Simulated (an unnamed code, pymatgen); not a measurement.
# An unknown phase: cell and symmetry from its lines

The list is the powder pattern of one crystalline phase, taken with X-rays of λ = 0.6887 Å. Its formula is CaPb2. Its calculated density is 8.01 g/cm³.

The pattern is calculated, not measured: kinematic powder X-ray diffraction, neutral independent atoms without anomalous dispersion, Lorentz-polarisation factor of an unpolarised beam without monochromator (pymatgen; no thermal factor). Listed are lines of intensity 0.5 or more between 0° and 35°.

```
2θ (°)      I
 7.517   80.5
12.290    2.5
14.421  100.0
15.066   90.9
17.414   38.2
18.990   27.9
21.369    1.0
22.682   40.2
24.723   43.9
25.875   24.2
28.738   15.1
29.077   45.8
30.401   11.1
31.360   14.0
33.799   27.5
```

Q: What are the crystal system, the lattice parameters and the possible space groups?

Take 1/d² = (2 sin θ/λ)² for each line. The values are whole multiples N of one number, 0.012078 Å⁻², so the metric is cubic with N = h² + k² + l².

```
2θ (°)  1/d² (Å⁻²)   N       hkl  a = d√N (Å)
 7.517     0.03624   3       111       9.0987
12.290     0.09663   8       220       9.0987
14.421     0.13286  11       311       9.0991
15.066     0.14494  12       222       9.0991
17.414     0.19326  16       400       9.0989
18.990     0.22949  19       331       9.0990
21.369     0.28988  24       422       9.0990
22.682     0.32612  27  511, 333       9.0990
24.723     0.38650  32       440       9.0992
25.875     0.42273  35       531       9.0992
28.738     0.51938  43       533       9.0990
29.077     0.53144  44       622       9.0991
30.401     0.57977  48       444       9.0990
31.360     0.61600  51  711, 551       9.0991
33.799     0.71264  59  731, 553       9.0989
```

Cell: a = 9.0990 Å; volume 753.3 Å³.

All indices obey h, k, l all odd or all even, so the lattice is face-centred (F). Further conditions: 0kl: k+l=4n (conditions on zones mark glide planes, those on rows screw axes). Absences alone leave Fd-3 and Fd-3m; intensities must choose among them.

Z = ρV/(1.6605 M) = 8.01 × 753.3/(1.6605 × 454.48) = 8.00, so Z = 8.

The pattern was computed from this structure, CaPb2, Fd-3m (no. 227, origin choice 1):

```csv
site,atom,x,y,z
16c,Pb,5/8,7/8,3/8
8b,Ca,1/4,3/4,1/4
```

A made-up structure: cell and coordinates come from a PBEsol relaxation of a made-up starting structure.

Run times and hardware (CaPb2), all on 4 threads of Arm Neoverse V2, shared host:

| program | run | level | atoms | k-mesh | cutoff | wall time |
| --- | --- | --- | --- | --- | --- | --- |
| pymatgen | X-ray powder pattern | – | – | – | – | 1.5 s |
| unnamed code | cell relaxation | PBEsol | 6 | 5×5×5 | 420 eV | 6.2 s |

[Logs are printed without paths, hosts, clocks, repeated set-up lines and the standing remarks that a program may print on its own settings, such as how far it seeks lower states.]

[A formula made up here can match a known compound.]
